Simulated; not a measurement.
Computed results, one entry a study.

```cif
data_alin7as8
_symmetry_space_group_name_H-M 'F-43m'
_symmetry_Int_Tables_number 216
_cell_length_a 12.0168
_cell_length_b 12.0168
_cell_length_c 12.0168
_cell_angle_alpha 90.000
_cell_angle_beta 90.000
_cell_angle_gamma 90.000
_cell_volume 1735.25
loop_
_atom_site_label
_atom_site_type_symbol
_atom_site_symmetry_multiplicity
_atom_site_Wyckoff_symbol
_atom_site_fract_x
_atom_site_fract_y
_atom_site_fract_z
_atom_site_occupancy
In1 In 4 a 0.00000 0.00000 0.00000 1
In2 In 24 g 0.25000 0.00065 0.25000 1
Al1 Al 4 b 0.50000 0.00000 0.00000 1
As1 As 16 e 0.12501 0.37499 0.62501 1
As2 As 16 e 0.62004 0.12004 0.87996 1
_calc_subject 'AlIn7As8 (In on 88 % of the Al sites, one arrangement): spectral function in the small cell's zone'
_calc_method 'DFT, LDA, plane-wave PAW, scalar-relativistic; PAW set soft_1'
_calc_program 'unnamed code'
_calc_settings_of_one_run 'cutoff 420 eV, 4×4×4 k-mesh, Fermi-Dirac occupations, smearing width 0.02 eV, photon energies (21.2, 60, 1486.7, 2150, 5414.7) eV, gaussian fwhm 0.2 eV, lorentzian fwhm at zero 0.05 eV, lorentzian slope 0.08 eV per eV, sample temperature 77 K, light unpolarised, analyser angle 54.7 deg from the beam (unpolarised) or the polarisation (linear), emission gaussian fwhm 0.8 eV, DOS method Gaussian, spectral half width 0.1 eV, supercell matrix ([2, 0, 0], [0, 2, 0], [0, 0, 2]), paw, PAW set soft 1'
_calc_cost '2 runs, 2.3 min in all on 4 threads of Arm Neoverse V1, shared host (the runs of this entry)'
_calc_notes 'The structure was built from a prototype and need not be the compound’s stable phase. At 1486.7 eV the valence spectrum has its highest listed peaks within 13 eV at 1.1 eV (As 4p), 1.9 eV (As 4p), 2.6 eV (As 4p), 5.5 eV (mixed, As 4p leading) and 10.3 eV (mixed, As 4s leading), and the deeper In 4d line at 14.2 eV is higher still (without the spin–orbit splitting that a measurement shows). Spin–orbit coupling is left out, which matters for the heavy atoms here.'
_calc_least_gap_of_the_main_run_on_its_meshes_and_path 'under 0.05 eV or none'
_calc_weight_of_the_stored_levels_near_the_edges_6_ev_each_way_at_most_held_by_levels_of_under_half_a_state '21 %, in 9.3 levels a point'
_calc_strongest_listed_peak_within_13_ev_of_the_zero_at_1486p7_ev '10.3 eV binding, led by As 4s'
_calc_strongest_listed_peak_within_13_ev_of_the_zero_at_21p2_ev '1.9 eV binding, mostly As 4p'
```

[Logs are printed without paths, hosts, clocks, repeated set-up lines and the standing remarks that a program may print on its own settings, such as how far it seeks lower states.]

[Hosts, paths, dates, database ids (printed as entryN), source tags and the programs' standing remarks are cut or masked in the printed files.]

[Maps of the electrostatic potential energy from the program leave out the sawtooth potential of an applied field or a dipole correction, so their vacuum need not be flat; work functions include it.]
